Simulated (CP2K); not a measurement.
Consider 1,2,3-triazole at its PBE geometry (Å).

```xyz
8

C    -0.7870   -0.5906    0.2469
C    -0.6691    0.7308   -0.2172
N     0.6335    1.0178   -0.3851
N     1.2325   -0.1169   -0.0202
N     0.4426   -1.1225    0.3630
H    -1.6657   -1.1736    0.4972
H    -1.4284    1.4724   -0.4359
H     2.2417   -0.2174   -0.0488
```

Method: CP2K XAS_TDP, all-electron GAPW, PBEh(45%), aug-cc-pVDZ, TDA, GW2X-corrected core level, no relativity.

Predict the bright core excitations at the C K edge.

Leading lines: C1 288.27 eV. The leading line of an atom is its first one with 35 % of the strongest within 2.5 eV of its lowest line over the strength cut. Core ionisation energies at this level: C1 292.89 eV.

The first six lines of each atom with a strength over 0.0015:

```
                              atom  energy (eV)  states  strength, one atom  above the computed threshold
C1 (bonded to C, N and H), 2 alike       288.27       1              0.0482                              
                                         290.34       1              0.0080                              
                                         290.99       1              0.0101                              
                                         291.86       1              0.0020                              
                                         292.56       1              0.0030                              
                                         292.97       1              0.0054                           yes
```

Lines are vertical, at one geometry, with no vibrational structure. GW2X ionisation energies and lines can be off by 1 to 2 eV either way, and a good line position may hide errors that cancel. These values hold no scalar relativity, about 0.1 eV for C 1s. Rydberg lines, and the discretised continuum above threshold, depend on the basis and the box.

Cost of the run (CP2K, core-level spectrum, PBEh(45%), all-electron, C2H3N3, 8 atoms, basis aug-cc-pVDZ): 14 s of wall time on 2 threads of Arm Neoverse V2, shared host.

[Banner, clock and machine lines of the logs are left out without a mark of their own.]

[Logs are printed without paths, hosts, clocks, repeated set-up lines and the standing remarks that a program may print on its own settings, such as how far it seeks lower states.]

[Hosts, paths, dates, database ids (printed as entryN), source tags and the programs' standing remarks are cut or masked in the printed files.]
